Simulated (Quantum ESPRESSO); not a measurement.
**CH3 on Zr(0001), fcc start, 2x2 cell: work function, bands and core levels**

Aim: how the adsorbate changes the work function, the valence spectrum and the core levels in CH3 on Zr(0001), fcc start, 2x2 cell.

Method: DFT, PBE, plane waves, ultrasoft GBRV pseudopotentials, scalar-relativistic, in Quantum ESPRESSO 7.5.

Report form: the programs' logs are mostly left out.

### 1. Starting point

The cell holds 4 atoms: 4 Zr. Cell: a = 3.230 Å, b = 3.230 Å, c = 22.755 Å, α = 90.0°, β = 90.0°, γ = 60.0°. It derives from Zr. Vacuum lies along c.

Coordinates:

```
Zr
1.0
     3.23000    0.00000    0.00000
     1.61500    2.79726    0.00000
     0.00000    0.00000   22.75500
Zr
4
Direct
  0.00000 0.00000 0.66751
  0.66667 0.66667 0.56064
  0.00000 0.00000 0.44320
  0.66667 0.66667 0.32960
```

### 2. Projected DOS and spectra

projwfc.x splits the states by atom and shell, which the spectra need, since each shell has its own cross section.

File projwfc.in:

```
&projwfc
  prefix = 'pes'
  outdir = './tmp'
  filpdos = 'pes'
  ngauss = 0
  degauss = 0.00735
  DeltaE = 0.05
  Emin = -25.75
  Emax = 16.25
/
```

Command:

```sh
$ OMP_NUM_THREADS=1 mpirun -n 4 projwfc.x -in projwfc.in > projwfc.out
```

The job ended after 4.7 s (4 MPI ranks of Arm Neoverse V1, shared host).

Numbers from this step:

* zero of energy: Fermi level
* share of occupied states in no projected shell: 0.001 of the occupied states in the window
* DOS at the Fermi level: 7.38 states/eV/cell

The DOS has structure finer than the step of the table below, so its rows give means over 2 eV, whole bins alone (the curve runs from -29.1 to 2.77 eV). Peaks (eV: height): total -27.2: 27.1, -26.8: 27.7, -0.8: 8.29, 0.9: 9.7; Zr 4d -0.8: 6.78, 0.4: 6.75, 0.9: 8.3, 1.7: 6.50; Zr 5p -0.7: 1.22, 0.0: 1.36, 0.7: 1.43, 1.4: 1.14; Zr 5s -4.2: 0.465, -3.8: 0.485, -2.7: 0.744, -2.2: 0.688; Zr 4p -27.2: 26.4, -26.8: 26.9.

The DOS by E, zero at the Fermi level; means over each step; values in states/eV/cell:

```tsv
E (eV)	total	Zr 4d	Zr 5p	Zr 5s	Zr 4p
-28	3.90	0.0330	0.0559	0.0192	3.79
-26	8.11	0.0550	0.165	0.0268	7.86
-24	0	0	0	0	0
-22	0	0	0	0	0
-20	0	0	0	0	0
-18	0	0	0	0	0
-16	0	0	0	0	0
-14	0	0	0	0	0
-12	0	0	0	0	0
-10	0	0	0	0	0
-8	0	0	0	0	0
-6	0.0294	9.2e-5	0.00415	0.0252	0
-4	0.687	0.0783	0.275	0.334	0
-2	4.34	3.24	0.667	0.433	0
0	6.66	5.37	1.12	0.144	0
```

Simulated valence spectra by photon energy, shown to 13 eV, since a deeper line would dwarf them at some energies; the 100 % can be that line's tail at the edge; this run's widths, added to any smearing of the DOS itself: Gaussian 0.35 eV, Lorentzian 0.05 eV plus 0.08 an eV of depth. Table of intensity by binding energy, zero at the Fermi level; values in % of the maximum within 13 eV:

```tsv
binding energy (eV)	21.2 eV	40.8 eV	1486.7 eV	2984.3 eV	9251.7 eV
-1.0	1.14	1.44	1.97	2.71	4.89
-0.5	2.74	3.11	3.58	4.36	6.63
0.0	56.1	59.6	56.2	56.8	57.3
0.5	74.4	76.8	74.6	75.4	77.1
1.0	95.8	97.2	94.8	94.2	91.0
1.5	68.2	70.2	67.7	68.1	70.7
2.0	67.6	66.7	70.4	74.2	95.4
2.5	47.7	47.8	52.3	58.7	94.4
3.0	16.9	17.3	22.2	29.1	64.9
3.5	5.06	5.75	9.64	15.3	44.1
4.0	2.18	2.84	6.17	11.0	35.4
4.5	1.16	1.75	4.37	8.18	26.9
5.0	0.682	1.23	3.25	6.15	19.7
5.5	0.454	0.949	2.26	4.07	11.0
6.0	0.334	0.825	1.93	3.41	8.18
6.5	0.260	0.769	1.86	3.31	7.69
7.0	0.210	0.741	1.86	3.33	7.66
7.5	0.173	0.730	1.89	3.41	7.82
8.0	0.145	0.732	1.95	3.53	8.08
8.5	0.123	0.742	2.02	3.68	8.41
9.0	0.107	0.759	2.10	3.85	8.80
9.5	0.0929	0.783	2.20	4.04	9.25
10.0	0.0817	0.813	2.31	4.26	9.76
10.5	0.0725	0.849	2.44	4.50	10.3
11.0	0.0647	0.891	2.58	4.77	10.9
11.5	-	0.938	2.74	5.07	11.6
12.0	-	0.992	2.91	5.41	12.4
12.5	-	1.05	3.11	5.78	13.3
```

Recipe: projected DOS times atomic cross section and asymmetry factor (linear light, 54.7° from the polarisation), occupied states only, Fermi edge at 20 K, a Lorentzian width of 0.05 eV growing by 0.08 eV per eV of binding energy, and a resolution of 0.35 eV. Each atom is damped by exp[−depth/(λ cos θ)], θ = 60° from the normal, λ from the universal curve. Curves are cut 10 eV under the photon energy, above any shell that the free atom's threshold puts out of reach, or at the lower edge of the window: 11.2 eV at 21.2 eV, 29.2 eV at 40.8 eV, 29.2 eV at 1486.7 eV, 29.2 eV at 2984.3 eV and 29.2 eV at 9251.7 eV. Matrix elements of the solid and inelastic losses aren't modelled, nor non-dipole terms, which matter above 3 keV.

How the area divides among the shells (%):

```tsv
shell	21.2 eV	40.8 eV	1486.7 eV	2984.3 eV	9251.7 eV
Zr 5s	0.1	0.2	0.7	1.0	2.1
Zr 4p	0.0	69.4	87.1	92.2	95.3
Zr 4d	99.4	30.2	11.6	6.2	2.0
```

Cross sections used, in Mb an electron:

```tsv
shell	21.2 eV	40.8 eV	1486.7 eV	2984.3 eV	9251.7 eV
Zr 5s	0.033	0.038	2.2e-4	6.1e-5	5.6e-6
Zr 4p	-	1.0	0.0024	5.0e-4	2.3e-5
Zr 4d	5.5	0.79	5.6e-4	5.9e-5	8.7e-7
```

At the Fermi level the DOS is 7.38 states/eV a cell, and on the broadened curves Zr 4d holds 78 % of the total there.

### 3. Relaxation

System of this step: Zr16H3C. The cell holds 20 atoms: 3 H, 1 C and 16 Zr. Cell: a = 6.460 Å, b = 6.460 Å, c = 24.365 Å, α = 90.0°, β = 90.0°, γ = 60.0°. It derives from Zr. How the cell was made: adsorbate; added: CH3; site: fcc; coverage 0.25 monolayer; cell: 2x2; on one face. Regions: ad, 4 atoms (3 H and 1 C); L1, 4 atoms (4 Zr); L2, 4 atoms (4 Zr); L3, 4 atoms (4 Zr); rest, 4 atoms (4 Zr). Vacuum lies along c.

The cut or typed positions aren't at rest, and spectra shift with geometry, so the relaxation comes first. 8 atoms are held to stand for the bulk. A dipole correction cancels the field between unlike faces.

File relax.in:

```
&control
  calculation = 'relax'
  prefix = 'pes'
  outdir = './tmp'
  pseudo_dir = './pp'
  tprnfor = .true.
  nstep = 45
  forc_conv_thr = 0.00117
  tefield = .true.
  dipfield = .true.
/
&system
  ibrav = 0
  nat = 20
  ntyp = 3
  ecutwfc = 40.0
  ecutrho = 200.0
  occupations = 'smearing'
  nbnd = 116
  smearing = 'fd'
  degauss = 0.00367
  edir = 3
  emaxpos = 0.98
  eopreg = 0.04
  eamp = 0.0
/
&electrons
  conv_thr = 1.2e-07
  mixing_beta = 0.3
  electron_maxstep = 120
  mixing_mode = 'local-TF'
/
&ions
/
ATOMIC_SPECIES
H 1.0080 h_pbe_v1.4.uspp.F.UPF
C 12.0110 c_pbe_v1.2.uspp.F.UPF
Zr 91.2240 zr_pbe_v1.uspp.F.UPF
CELL_PARAMETERS angstrom
 6.460000000 0.000000000 0.000000000
 3.230000000 5.594524108 0.000000000
 0.000000000 0.000000000 24.365000000
ATOMIC_POSITIONS crystal
H 0.327723647 0.166666667 0.692181408
H 0.010540702 0.325750797 0.692181408
H 0.169992295 0.007582537 0.692181408
C 0.169362378 0.166666667 0.677406115
Zr 0.000000000 0.000000000 0.626103017
Zr 0.500000000 0.000000000 0.626103017
Zr 0.000000000 0.500000000 0.626103017
Zr 0.500000000 0.500000000 0.626103017
Zr 0.833333333 0.333333333 0.520008208
Zr 0.333333333 0.333333333 0.520008208
Zr 0.833333333 0.833333333 0.520008208
Zr 0.333333333 0.833333333 0.520008208
Zr 0.000000000 0.000000000 0.413913400 0 0 0
Zr 0.500000000 0.000000000 0.413913400 0 0 0
Zr 0.000000000 0.500000000 0.413913400 0 0 0
Zr 0.500000000 0.500000000 0.413913400 0 0 0
Zr 0.833333333 0.333333333 0.307818592 0 0 0
Zr 0.333333333 0.333333333 0.307818592 0 0 0
Zr 0.833333333 0.833333333 0.307818592 0 0 0
Zr 0.333333333 0.833333333 0.307818592 0 0 0
K_POINTS automatic
6 6 1 0 0 0
```

Command:

```sh
$ OMP_NUM_THREADS=1 mpirun -n 4 pw.x -nk 4 -in relax.in > relax.out
```

It took 52 min on 4 MPI ranks.

The run was cut off at its time limit.

### 4. Self-consistent run

First the self-consistent run; potential, DOS and bands follow from it in later steps.

File scf.in:

```
&control
  calculation = 'scf'
  prefix = 'pes'
  outdir = './tmp'
  pseudo_dir = './pp'
  tprnfor = .true.
  tefield = .true.
  dipfield = .true.
/
&system
  ibrav = 0
  nat = 20
  ntyp = 3
  ecutwfc = 40.0
  ecutrho = 200.0
  occupations = 'smearing'
  nbnd = 124
  smearing = 'fd'
  degauss = 0.00367
  edir = 3
  emaxpos = 0.98
  eopreg = 0.04
  eamp = 0.0
/
&electrons
  conv_thr = 1.2e-07
  mixing_beta = 0.3
  electron_maxstep = 120
  mixing_mode = 'local-TF'
/
ATOMIC_SPECIES
H 1.0080 h_pbe_v1.4.uspp.F.UPF
C 12.0110 c_pbe_v1.2.uspp.F.UPF
Zr 91.2240 zr_pbe_v1.uspp.F.UPF
CELL_PARAMETERS angstrom
 6.460000090 0.000000000 0.000000000
 3.230000050 5.594521580 0.000000000
 0.000000000 0.000000000 24.365001470
ATOMIC_POSITIONS crystal
H 0.330439980 0.169951910 0.695184870
H 0.004554410 0.328289100 0.695270390
H 0.173033550 0.001520760 0.695105730
C 0.168829910 0.166889410 0.677397390
Zr -0.006997200 -0.002697870 0.623198520
Zr 0.510593310 -0.007506010 0.622967170
Zr -0.002984610 0.510257170 0.622992910
Zr 0.500163330 0.499937050 0.624595290
Zr 0.834329230 0.332982780 0.520884470
Zr 0.332957340 0.332690120 0.520859500
Zr 0.833415820 0.833344170 0.520322060
Zr 0.332592430 0.834352000 0.520875100
Zr 0.000000000 0.000000000 0.413913400
Zr 0.500000000 0.000000000 0.413913400
Zr 0.000000000 0.500000000 0.413913400
Zr 0.500000000 0.500000000 0.413913400
Zr 0.833333330 0.333333330 0.307818590
Zr 0.333333330 0.333333330 0.307818590
Zr 0.833333330 0.833333330 0.307818590
Zr 0.333333330 0.833333330 0.307818590
K_POINTS automatic
6 6 1 0 0 0
```

Command:

```sh
$ OMP_NUM_THREADS=1 mpirun -n 4 pw.x -nk 4 -in scf.in > scf.out
```

Elapsed: 20 min, on 4 MPI ranks.

Numbers from this step:

```
free energy  : -21782.0159 eV
Fermi energy : 3.997 eV
```

### 5. Planar potential and vacuum level

pp.x writes the bare plus Hartree potential and average.x takes its planar mean, whose flat part in the vacuum is the vacuum level.

File pp.in:

```
&inputpp
  prefix = 'pes'
  outdir = './tmp'
  filplot = 'v.dat'
  plot_num = 11
/
```

File average.in:

```
1
v.dat
1.0
400
3
3.779
```

Command:

```sh
$ OMP_NUM_THREADS=1 pp.x -in pp.in > pp.out
$ OMP_NUM_THREADS=1 average.x < average.in > average.out
```

The job ended after 3.9 s (1 MPI rank).

This step gave:

```yaml
work_function_upper_face: 3.673 eV
work_function_lower_face: 4.191 eV
```

From the Fermi level. The planar mean, electrostatic potential by z:

```tsv
z (Å)	planar mean, electrostatic potential (eV)
0.0	3.93
0.5	4.18
1.0	4.19
1.5	4.19
2.0	4.19
2.5	4.19
3.0	4.19
3.5	4.18
4.0	4.16
4.5	4.10
5.0	3.92
5.5	3.40
6.0	1.97
6.5	-1.79
7.0	-13.9
7.5	-26.8
8.0	-13.5
8.5	-1.45
9.0	-0.727
9.5	-10.3
10.0	-26.1
10.5	-16.8
11.0	-2.53
11.5	-0.303
12.0	-7.13
12.5	-24.2
13.0	-20.4
13.5	-4.11
14.0	-0.584
14.5	-7.03
15.0	-24.1
15.5	-20.8
16.0	-5.48
16.5	-2.04
17.0	0.113
17.5	2.72
18.0	3.43
18.5	3.61
19.0	3.65
19.5	3.67
20.0	3.67
20.5	3.67
21.0	3.67
21.5	3.67
22.0	3.67
22.5	3.67
23.0	3.67
23.5	3.67
24.0	3.74
```

### 6. Projected DOS and spectra

File projwfc.in:

```
&projwfc
  prefix = 'pes'
  outdir = './tmp'
  filpdos = 'pes'
  ngauss = 0
  degauss = 0.01102
  DeltaE = 0.05
  Emin = -26.0
  Emax = 16.0
/
```

Command:

```sh
$ OMP_NUM_THREADS=1 mpirun -n 4 projwfc.x -in projwfc.in > projwfc.out
```

Elapsed: 16 s, on 4 MPI ranks.

Numbers from this step:

```yaml
share_of_occupied_states_in_no_projected_shell: 0.0011 of the occupied states in the window
dos_at_the_fermi_level: 26.57 states/eV/cell
```

The DOS has structure finer than the step of the table below, so its rows give means over 1 eV, whole bins alone (the curve runs from -29.3 to 1.23 eV). Peaks (eV: height): total -26.5: 100, -7.9: 14, 0.9: 34.4; Zr 4d -1.9: 18.4, -0.8: 24.3, 0.3: 22.4, 0.9: 28.8; Zr 5p -2.7: 4.16, -1.9: 3.30, -0.7: 4.17, 0.2: 4.98; Zr 5s -4.7: 1.22, -4.0: 1.76, -3.2: 2.46, -2.7: 3.42; C 2p -7.9: 7.23, -4.5: 2.27.

The DOS by E, zero at the Fermi level; means over each step; 7 of 8 lines; values in states/eV/cell:

```tsv
E (eV)	total	Zr 4d	Zr 5p	Zr 5s	C 2p	H 1s	C 2s
-28	0.308	0.00183	0.00658	9.8e-4	1.8e-4	1.8e-4	1.6e-4
-27	73.8	0.588	1.17	0.322	0.0562	0.0416	0.0209
-26	21.9	0.110	0.593	0.0429	0.00556	0.00333	9.7e-4
-25	0	0	0	0	0	0	0
-24	0	0	0	0	0	0	0
-23	0	0	0	0	0	0	0
-22	0	0	0	0	0	0	0
-21	0	0	0	0	0	0	0
-20	0	0	0	0	0	0	0
-19	0	0	0	0	0	0	0
-18	0	0	0	0	0	0	0
-17	0	0	0	0	0	0	0
-16	0	0	0	0	0	0	0
-15	0.250	0.0145	0.0218	0.00868	0.00440	0.0821	0.116
-14	1.75	0.102	0.154	0.0601	0.0310	0.576	0.811
-13	0	0	0	0	0	0	0
-12	0	0	0	0	0	0	0
-11	0	0	0	0	0	0	0
-10	0	0	0	0	0	0	0
-9	0	0	0	0	0	0	0
-8	4.00	0.319	0.141	0.0975	2.06	1.34	1.1e-5
-7	0.00371	3.0e-4	1.3e-4	7.9e-5	0.00192	0.00125	0
-6	9.6e-4	0	7.0e-5	7.8e-4	7.7e-5	6.6e-6	0
-5	1.73	0.210	0.285	0.672	0.486	0.0579	0.0137
-4	3.18	0.428	0.916	1.15	0.583	0.0739	0.0324
-3	8.09	3.41	2.46	2.14	0.0360	0.0119	0.0165
-2	18.4	13.7	2.74	1.82	0.0561	0.0302	0.0223
-1	22.2	18.5	2.88	0.692	0.0942	0.0352	0.0185
0	24.6	19.4	4.34	0.529	0.152	0.0657	0.0250
```

Simulated valence spectra by photon energy, shown to 13 eV, since a deeper line would dwarf them at some energies; the 100 % can be that line's tail at the edge; this run's widths, added to any smearing of the DOS itself: Gaussian 0.6 eV, Lorentzian 0.1 eV. Table of intensity by binding energy, zero at the Fermi level; values in % of the maximum within 13 eV:

```tsv
binding energy (eV)	21.2 eV	100 eV	1486.7 eV	5950 eV	8047.8 eV
-1.0	1.26	1.17	1.31	1.48	1.52
-0.5	6.40	5.71	6.44	6.66	6.59
0.0	48.9	43.4	48.9	49.5	48.6
0.5	91.4	80.5	91.4	92.4	90.7
1.0	95.1	81.0	95.3	95.0	92.8
1.5	76.7	66.5	77.7	82.2	83.2
2.0	72.1	64.5	75.6	91.8	99.3
2.5	46.5	44.3	52.5	79.4	92.9
3.0	17.3	21.5	22.5	48.4	61.9
3.5	5.39	12.0	8.77	28.1	38.4
4.0	5.67	22.4	6.26	21.4	29.7
4.5	10.0	46.4	6.47	18.5	25.2
5.0	3.74	17.6	3.21	11.6	16.3
5.5	0.697	2.81	0.881	3.28	4.59
6.0	0.347	1.03	0.366	0.864	1.09
6.5	0.346	1.15	0.298	0.640	0.777
7.0	0.797	3.42	0.338	0.666	0.796
7.5	9.04	43.1	1.63	2.39	2.79
8.0	19.4	92.8	3.26	4.62	5.39
8.5	3.24	15.4	0.688	1.15	1.35
9.0	0.365	1.59	0.226	0.523	0.623
9.5	0.176	0.728	0.195	0.491	0.585
10.0	0.118	0.490	0.186	0.491	0.586
10.5	0.0893	0.393	0.185	0.502	0.600
11.0	0.0718	0.358	0.187	0.521	0.623
11.5	-	0.364	0.192	0.546	0.653
12.0	-	0.416	0.202	0.579	0.693
12.5	-	0.553	0.218	0.623	0.746
```

Maxima picked by a test of local sharpness, so broad peaks and shoulders can be missing; peaks within 0.45 eV of a curve's cut are left out. Valence peaks, by row:

```tsv
photon energy (eV)	binding energy (eV)	height (% of the maximum within 13 eV)	main shell	its share (%)
21.2	7.897	20.88	C 2p	56.96
21.2	4.447	10.16	C 2p	51
21.2	0.7966	100	Zr 4d	98.9
100	26.75	761.6	Zr 4p	99.06
100	14.35	96.81	C 2s	89.14
100	7.897	100	C 2p	81.33
100	4.497	46.86	C 2p	75.99
100	1.797	67.63	Zr 4d	86.04
100	0.7466	86.31	Zr 4d	88.99
1487	26.75	1704	Zr 4p	99.71
1487	14.35	6.114	C 2s	73.5
1487	1.797	78.37	Zr 4d	93.01
1487	0.7966	100	Zr 4d	95.57
5950	26.75	5761	Zr 4p	99.81
5950	14.35	9.876	C 2s	64.69
5950	7.897	4.934	Zr 4d	39.53
5950	1.997	92.03	Zr 4d	63.55
5950	0.7966	100	Zr 4d	80.29
8048	26.75	6943	Zr 4p	99.8
8048	14.35	11.29	C 2s	61.84
8048	7.897	5.758	Zr 5s	49.78
8048	2.097	100	Zr 4d	49.22
8048	0.7966	97.73	Zr 4d	72.74
```

The intensity has structure finer than the step of the table below, so its rows give means over 1 eV, whole bins alone (the curve runs from -29.3 to 1.43 eV). Peaks (eV: height): C K -7.9: 98.4, -4.5: 38.4; C K, E along x -7.9: 149; C K, E along y -7.9: 146; C K, E along z -4.5: 115; Zr L-beta2 -1.0: 99.9.

Shapes are the site's partial DOS without matrix elements, which overweights lines from ligand s bands. Table of intensity by emission energy less the core level's binding energy, zero at the Fermi level; means over each step; values in % of the unpolarised maximum:

```tsv
emission energy less the core level's binding energy (eV)	C K	C K, E along x	C K, E along y	C K, E along z	Zr L-beta2
-28	0.0614	0.0548	0.0546	0.0749	1.06
-27	1.26	1.34	1.34	1.08	2.19
-26	0.196	0.240	0.243	0.104	1.50
-25	0.0106	0.0116	0.0117	0.00837	0.634
-24	0.00669	0.00718	0.00720	0.00569	0.397
-23	0.00598	0.00636	0.00637	0.00519	0.329
-22	0.00608	0.00645	0.00647	0.00532	0.313
-21	0.00661	0.00700	0.00702	0.00579	0.319
-20	0.00746	0.00789	0.00792	0.00657	0.338
-19	0.00871	0.00916	0.00919	0.00775	0.369
-18	0.0105	0.0109	0.0109	0.00966	0.412
-17	0.0133	0.0133	0.0133	0.0134	0.475
-16	0.0194	0.0166	0.0167	0.0248	0.583
-15	0.230	0.0216	0.0218	0.648	0.834
-14	0.662	0.0293	0.0295	1.93	0.996
-13	0.0417	0.0416	0.0420	0.0415	0.905
-12	0.0527	0.0646	0.0653	0.0282	0.996
-11	0.0871	0.114	0.116	0.0314	1.20
-10	0.188	0.258	0.264	0.0410	1.55
-9	0.905	1.28	1.38	0.0596	2.22
-8	46.9	70.1	70.5	0.105	3.40
-7	2.48	3.90	3.35	0.195	3.95
-6	0.455	0.337	0.327	0.699	5.48
-5	12.3	0.170	0.167	36.5	9.60
-4	13.5	0.157	0.155	40.3	18.7
-3	1.17	0.351	0.349	2.80	43.6
-2	1.44	0.752	0.750	2.81	81.9
-1	2.34	1.30	1.29	4.43	97.5
0	1.85	1.20	1.19	2.84	65.7
```

Recipe: projected DOS times atomic cross section and asymmetry factor (unpolarised light, 60° from the beam), occupied states only, Fermi edge at 300 K, a Lorentzian width of 0.1 eV growing by 0 eV per eV of binding energy, and a resolution of 0.6 eV. Each atom is damped by exp[−depth/(λ cos θ)], θ = 30° from the normal, λ from the universal curve. Curves are cut 10 eV under the photon energy, above any shell that the free atom's threshold puts out of reach, or at the lower edge of the window: 11.2 eV at 21.2 eV, 29.3 eV at 100 eV, 29.3 eV at 1486.7 eV, 29.3 eV at 5950 eV and 29.3 eV at 8047.8 eV. Matrix elements of the solid and inelastic losses aren't modelled, nor non-dipole terms, which matter above 3 keV.

Share of each shell in the spectrum's area (%), by photon energy:

```tsv
shell	21.2 eV	100 eV	1486.7 eV	5950 eV	8047.8 eV
H 1s	2.1	1.5	0.0	0.0	0.0
C 2s	0.0	6.0	0.2	0.1	0.1
C 2p	6.0	8.3	0.0	0.0	0.0
Zr 5s	0.1	1.4	0.7	1.4	1.8
Zr 4p	0.0	67.9	88.5	95.3	95.6
Zr 4d	91.2	14.3	10.2	2.7	2.0
```

Cross sections used, in Mb an electron:

```tsv
shell	21.2 eV	100 eV	1486.7 eV	5950 eV	8047.8 eV
H 1s	1.9	0.019	3.0e-6	2.7e-8	9.6e-9
C 2s	0.58	0.18	3.1e-4	5.1e-6	2.0e-6
C 2p	2.7	0.079	9.8e-6	4.0e-8	1.2e-8
Zr 5s	0.033	0.016	2.2e-4	1.5e-5	7.7e-6
Zr 4p	-	0.067	0.0024	8.2e-5	3.5e-5
Zr 4d	5.5	0.029	5.6e-4	4.9e-6	1.5e-6
```

At the Fermi level the DOS is 26.57 states/eV a cell, and on the broadened curves Zr 4d holds 79 % of the total there.

(Part 1 of 2 ends here.)

[Logs are printed without paths, hosts, clocks, repeated set-up lines and the standing remarks that a program may print on its own settings, such as how far it seeks lower states.]

[Hosts, paths, dates, database ids (printed as entryN), source tags and the programs' standing remarks are cut or masked in the printed files.]

[Maps of the electrostatic potential energy from the unnamed code leave out the sawtooth potential of an applied field or a dipole correction, so their vacuum need not be flat; work functions include it.]
